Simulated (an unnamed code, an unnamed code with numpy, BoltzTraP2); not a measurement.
## CuAgBr2 (invented, CuAu-ordered zincblende type): deformation potentials from strained cells

What does a small strain do to the gap and valleys of CuAgBr2 (invented, CuAu-ordered zincblende type)? The cell was relaxed beforehand at this level; its volume lies 13.4 % under that of the starting entry.

Method: DFT LDA, scalar-relativistic, plane waves, PAW, in the unnamed code.

Report form: the programs' logs are mostly left out.

## (1) Set-up

The structure is tetragonal, space group P-4m2 (No. 115). The conventional cell has a = 3.976 Å, b = 3.976 Å, c = 6.037 Å, α = 90.00°, β = 90.00°, γ = 90.00°. Nearest to Cu lie 4 Br at 2.39 Å. Ag has 4 Br at 2.61 Å nearest. Nearest to Br lie 2 Cu at 2.39 Å and 2 Ag at 2.61 Å. Farther neighbours and most contacts between anions are not listed.

## (2) Tighter thresholds

The runs that follow take small differences, which need a base closer to rest than an ordinary relaxation gives.

File input.yaml:

```yaml
crystal:
  lattice:
    - [3.9755991031, 0.0, 0.0]
    - [0.0, 3.9755991031, 0.0]
    - [0.0, 0.0, 6.0371421327]
  atoms:
    - { symbol: Cu, position: [0.0, 0.0, 0.0] }
    - { symbol: Ag, position: [0.5, 0.5, 0.5] }
    - { symbol: Br, position: [0.0, 0.5, 0.2190564551] }
    - { symbol: Br, position: [0.5, 0.0, 0.7809435449] }
kpoints:
  mp_grid: { grid: [10, 10, 6] }
hamiltonian:
  xc: lda
scf:
  occupations: { method: fixed }
output:
  forces: true
  stress: true
  eigenvalues: true
relax:
  adjacent_minimum: "off"
  f_tol: 0.001
  max_steps: 60
  cell: { stress_tol: 0.01 }
```

Launch:

```console
> dft run input.yaml --threads 2 --pin off --max-ram 5120MiB --backend cpu --events-out ev --progress --plain --runs-dir out
```

Run time: 50 s. Hardware: 2 threads of Arm Neoverse V2, shared host; peak memory 0.48 GiB.

Little changed from the start: no atom moved by 0.005 Å and no cell edge by 0.1 %.

Numbers from this step:

```
free energy                         : -19402.3809 eV
pressure                            : -1.72e-4 GPa
energy per atom                     : -4850.5952 eV
volume per atom                     : 23.83 Å³
VBM k                               : 0, 0, 0
CBM k                               : 0, 0, 0
gap on the ground-state mesh        : 0.2921 eV
direct gap on the ground-state mesh : 0.2921 eV
```

## (3) Curvature at the band edges

Central differences along 13 directions give the curvature at each extremum. Two step lengths are used, which the caption names.

File input.yaml:

```yaml
crystal:
  lattice:
    - [3.9745258249, 0.0, 0.0]
    - [0.0, 3.9745258249, 0.0]
    - [0.0, 0.0, 6.0352231498]
  atoms:
    - { symbol: Cu, position: [0.0, 0.0, 0.0] }
    - { symbol: Ag, position: [0.5, 0.5, 0.5] }
    - { symbol: Br, position: [0.0, 0.5, 0.2189799588] }
    - { symbol: Br, position: [0.5, 0.0, 0.7810200412] }
kpoints:
  mp_grid: { grid: [10, 10, 6] }
hamiltonian:
  xc: lda
scf:
  occupations: { method: gaussian, width: 0.01 }
  n_extra_bands: 10
output:
  eigenvalues: true
  eigenstates:
    kpoints:
      - [0.0, 0.0, 0.0]
      - [0.005060523, 0.0, 0.0]
      - [0.0, 0.005060523, 0.0]
      - [0.0, 0.0, 0.007684285]
      - [0.00357833, 0.00357833, 0.0]
      - [0.00357833, -0.00357833, 0.0]
      - [0.00357833, 0.0, 0.00543361]
      - [0.00357833, 0.0, -0.00543361]
      [... 151 more points cut here ...]
checkpoint:
  read: start.run
  write: ck
  compress: false
  write_wavefunctions: false
  write_every: 100000
```

Wall time 30 s (2 threads); peak memory 0.52 GiB; 59 s of CPU time.

Numbers from this step:

```yaml
gap: 0.2921 eV
least_direct_gap_at_the_extrema: 0.2921 eV
```

Principal masses from central differences at 0.008 and 0.03 1/Å; none where several bands meet, where no mass tensor could be fitted or where the gap at the point is too small for a parabola. Band extrema:

```tsv
band	point	k1	k2	k3	valleys in the zone	degeneracy	E - E_VBM (eV)	direct gap there (eV)	m1 (m_e)	m2 (m_e)	m3 (m_e)	DOS mass of one valley (m_e)	conductivity mass (m_e)	non-parabolicity (1/eV)
conduction	Γ	0	0	0	1	1	0.2921	0.2921	0.0843	0.0843	0.102	0.0897	0.0894	2.5
valence	Γ	0	0	0	1	2	0	0.2921	-	-	-	-	-	-
valence	R	0	-0.5	-0.5	2	1	-0.4768	2.83	0.68	1.75	2.8	1.49	1.25	-
```

The refined gap is 0.292 eV, within a few meV of the value on the ground-state mesh.

## (4) Strained cell: uniform, +0.5 %

Uniform scaling of the cell gives the volume potentials and the stiffness against it.

The cell differs from the one that the last finished run ended in (a 3.975 → 3.994 Å, b 3.975 → 3.994 Å, c 6.035 → 6.065 Å).

File input.yaml:

```yaml
crystal:
  lattice:
    - [3.994398454, 0.0, 0.0]
    - [0.0, 3.994398454, 0.0]
    - [0.0, 0.0, 6.0653992656]
  atoms:
    - { symbol: Cu, position: [0.0, 0.0, 0.0] }
    - { symbol: Ag, position: [0.5, 0.5, 0.5] }
    - { symbol: Br, position: [0.0, 0.5, 0.2189799588] }
    - { symbol: Br, position: [0.5, 0.0, 0.7810200412] }
kpoints:
  mp_grid: { grid: [8, 8, 6] }
hamiltonian:
  xc: lda
scf:
  occupations: { method: gaussian, width: 0.01 }
  n_extra_bands: 8
output:
  forces: true
  stress: true
  eigenvalues: true
  eigenstates: { kpoints: [[0.0, 0.0, 0.0], [0.0, 0.0, 0.0]] }
  write_potential: true
  volumetric_format: npy
relax:
  adjacent_minimum: "off"
  f_tol: 0.002
  max_steps: 30
```

Elapsed: 20 s, on 2 threads; peak memory 0.44 GiB; 40 s of CPU time.

No atom moved by 0.005 Å in the relaxation.

From the run's Fermi level; bands 1 to 26 are filled. Levels at the listed points:

```tsv
k1	k2	k3	band 24 (eV)	band 25 (eV)	band 26 (eV)	band 27 (eV)	band 28 (eV)	band 29 (eV)
0	0	0	-0.2297	-0.1397	-0.1397	0.1394	3.276	4.264
0	0	0	-0.2297	-0.1397	-0.1397	0.1394	3.276	4.264
```

The pressure is -0.77 GPa.

## (5) Strained cell: uniform, -0.5 %

The same strain reversed: the difference of the two runs gives the linear term.

The cell differs from the one that the last finished run ended in (a 3.994 → 3.955 Å, b 3.994 → 3.955 Å, c 6.065 → 6.005 Å).

input.yaml: that of step 4 with these lines changed.

```diff
@@ -2,5 +2,5 @@
   lattice:
-    - [3.994398454, 0.0, 0.0]
-    - [0.0, 3.994398454, 0.0]
-    - [0.0, 0.0, 6.0653992656]
+    - [3.9546531957, 0.0, 0.0]
+    - [0.0, 3.9546531957, 0.0]
+    - [0.0, 0.0, 6.0050470341]
   atoms:
```

Elapsed: 20 s, on 2 threads; peak memory 0.43 GiB; 39 s of CPU time.

Hardly anything moved in the relaxation; the energy changed by under 0.2 meV an atom.

From the run's Fermi level; bands 1 to 26 are filled. Levels at the listed points:

```tsv
k1	k2	k3	band 24 (eV)	band 25 (eV)	band 26 (eV)	band 27 (eV)	band 28 (eV)	band 29 (eV)
0	0	0	-0.25	-0.1522	-0.1522	0.152	3.238	4.293
0	0	0	-0.25	-0.1522	-0.1522	0.152	3.238	4.293
```

The pressure is 0.84 GPa.

## (6) Strained cell: along x, +0.5 %

A stretch along x gives the potentials and stresses for that axis.

The cell differs from the one that the last finished run ended in (a 3.955 → 3.994 Å, b 3.955 → 3.975 Å, c 6.005 → 6.035 Å).

input.yaml: that of step 5 with these lines changed.

```diff
@@ -2,5 +2,5 @@
   lattice:
-    - [3.9546531957, 0.0, 0.0]
-    - [0.0, 3.9546531957, 0.0]
-    - [0.0, 0.0, 6.0050470341]
+    - [3.994398454, 0.0, 0.0]
+    - [0.0, 3.9745258249, 0.0]
+    - [0.0, 0.0, 6.0352231498]
   atoms:
```

The job ended after 73 s (2 threads; peak memory 0.52 GiB; 2.4 min of CPU time).

Hardly anything moved in the relaxation; the energy changed by under 0.2 meV an atom.

From the run's Fermi level; bands 1 to 26 are filled. Levels at the listed points:

```tsv
k1	k2	k3	band 24 (eV)	band 25 (eV)	band 26 (eV)	band 27 (eV)	band 28 (eV)	band 29 (eV)
0	0	0	-0.2326	-0.1448	-0.1447	0.1445	3.258	4.264
0	0	0	-0.2326	-0.1448	-0.1447	0.1445	3.258	4.264
```

## (7) Strained cell: along x, -0.5 %

The cell differs from the one that the last finished run ended in (a 3.994 → 3.955 Å).

input.yaml: that of step 6 with these lines changed.

```diff
@@ -2,3 +2,3 @@
   lattice:
-    - [3.994398454, 0.0, 0.0]
+    - [3.9546531957, 0.0, 0.0]
     - [0.0, 3.9745258249, 0.0]
```

Elapsed: 69 s, on 2 threads; peak memory 0.52 GiB; 2.3 min of CPU time.

No atom moved by 0.005 Å in the relaxation.

From the run's Fermi level; bands 1 to 26 are filled. Levels at the listed points:

```tsv
k1	k2	k3	band 24 (eV)	band 25 (eV)	band 26 (eV)	band 27 (eV)	band 28 (eV)	band 29 (eV)
0	0	0	-0.2469	-0.1472	-0.1468	0.1467	3.254	4.298
0	0	0	-0.2469	-0.1472	-0.1468	0.1467	3.254	4.298
```

## (8) Strained cell: along z, +0.5 %

A stretch along z gives the potentials and stresses for that axis.

The cell differs from the one that the last finished run ended in (a 3.955 → 3.975 Å, c 6.035 → 6.065 Å).

input.yaml: that of step 7 with these lines changed.

```diff
@@ -2,5 +2,5 @@
   lattice:
-    - [3.9546531957, 0.0, 0.0]
+    - [3.9745258249, 0.0, 0.0]
     - [0.0, 3.9745258249, 0.0]
-    - [0.0, 0.0, 6.0352231498]
+    - [0.0, 0.0, 6.0653992656]
   atoms:
```

Run time: 17 s. Hardware: 2 threads; peak memory 0.44 GiB; 34 s of CPU time.

From the run's Fermi level; bands 1 to 26 are filled. Levels at the listed points:

```tsv
k1	k2	k3	band 24 (eV)	band 25 (eV)	band 26 (eV)	band 27 (eV)	band 28 (eV)	band 29 (eV)
0	0	0	-0.2436	-0.1418	-0.1418	0.1415	3.272	4.298
0	0	0	-0.2436	-0.1418	-0.1418	0.1415	3.272	4.298
```

## (9) Strained cell: along z, -0.5 %

The cell differs from the one that the last finished run ended in (c 6.065 → 6.005 Å).

input.yaml: that of step 8 with these lines changed.

```diff
@@ -4,3 +4,3 @@
     - [0.0, 3.9745258249, 0.0]
-    - [0.0, 0.0, 6.0653992656]
+    - [0.0, 0.0, 6.0050470341]
   atoms:
```

Wall time 17 s (2 threads); peak memory 0.43 GiB.

From the run's Fermi level; bands 1 to 26 are filled. Levels at the listed points:

```tsv
k1	k2	k3	band 24 (eV)	band 25 (eV)	band 26 (eV)	band 27 (eV)	band 28 (eV)	band 29 (eV)
0	0	0	-0.2357	-0.15	-0.15	0.1498	3.243	4.26
0	0	0	-0.2357	-0.15	-0.15	0.1498	3.243	4.26
```

## (10) Deformation potentials

Levels of different cells share no zero. Differences between bands need none; single edges are taken against the potential at the nuclei and a deep semicore band.

This step: DFT LDA, scalar-relativistic, plane waves, PAW (unnamed code with numpy post-processing).

This step gave:

| Property | Result |
| --- | --- |
| modulus for uniform scaling (Voigt) | 53.9 GPa |
| conduction volume potential | -4.64 eV, from the deepest semicore band |
| valence volume potential | -3.805 eV, from the deepest semicore band |
| longitudinal constants | 63.8, 63.8, 68.3 GPa, along x, y and z of the run's Cartesian frame, ions relaxed |
| effective acoustic potentials | 4.71, 3.68 eV, electrons and holes, as the scattering model takes them: the volume part, with a shear part where a uniaxial potential or b and d were obtained; below cubic symmetry the r.m.s. over the strain directions that were run, each counted once |
| bulk modulus | 51.5 GPa |
| volume deformation potential of the gap | -0.835 eV, dE_gap/dlnV |
| pressure coefficient of the gap | 6.6 meV/GPa |

Central differences at +-0.005; hydro per unit volume strain; mean over a degenerate set; potential at the nuclei: smooth potential under a Gaussian of 0.2 Å, mean over atoms; neither reference gives absolute potentials. Deformation, by row:

```tsv
strain	band	point	kx (Å⁻¹)	ky (Å⁻¹)	kz (Å⁻¹)	dE/d(strain), from the electrostatic potential at the nuclei (eV)	the same from the deepest semicore band (eV)	lowest branch less the mean (eV)	highest branch less the mean (eV)
hydro	conduction	Γ	0	0	0	-4.333	-4.64	-	-
hydro	valence	Γ	0	0	0	-3.498	-3.805	0	0
xx	conduction	Γ	0	0	0	-4.124	-4.421	-	-
xx	valence	Γ	0	0	0	-3.681	-3.978	-0.022	0.022
zz	conduction	Γ	0	0	0	-4.76	-4.988	-	-
zz	valence	Γ	0	0	0	-3.118	-3.346	0	0
```

One per cent more volume, by uniform scaling, moves the gap of 0.29 eV by -8 meV.

## (11) Outcome

| Property | Result |
| --- | --- |
| modulus for uniform scaling (Voigt) | 53.9 GPa |
| conduction volume potential | -4.64 eV, from the deepest semicore band |
| valence volume potential | -3.805 eV, from the deepest semicore band |
| longitudinal constants | 63.8, 63.8, 68.3 GPa, along x, y and z of the run's Cartesian frame, ions relaxed |
| effective acoustic potentials | 4.71, 3.68 eV, electrons and holes, as the scattering model takes them: the volume part, with a shear part where a uniaxial potential or b and d were obtained; below cubic symmetry the r.m.s. over the strain directions that were run, each counted once |
| bulk modulus | 51.5 GPa |
| volume deformation potential of the gap | -0.835 eV, dE_gap/dlnV |
| pressure coefficient of the gap | 6.6 meV/GPa |

**Reading.** The gap changes by -0.83 eV per unit of uniform volume strain, and by 7 meV per GPa of hydrostatic pressure. Uniform shrinking of the cell opens the gap. Pressure strains the axes unevenly, so the pressure coefficient follows from the strain along each axis and is not the volume potential over the bulk modulus. Differences between bands need no reference. Shifts of a single edge depend on the reference, and neither one used here is absolute. Spin–orbit coupling is left out, which can shift and split bands of the heavier elements. The structure was built on a prototype and is not known to exist; its stability against other structures was not tested. Below cubic symmetry pressure strains the axes unequally, so the pressure coefficient is built from the potentials along the axes and differs from −a/B.

[Launcher and loader lines and one remark on files are left out of these logs.]

[Logs are printed without paths, hosts, clocks, repeated set-up lines and the standing remarks that a program may print on its own settings, such as how far it seeks lower states.]

[Hosts, paths, dates, database ids (printed as entryN), source tags and the programs' standing remarks are cut or masked in the printed files.]
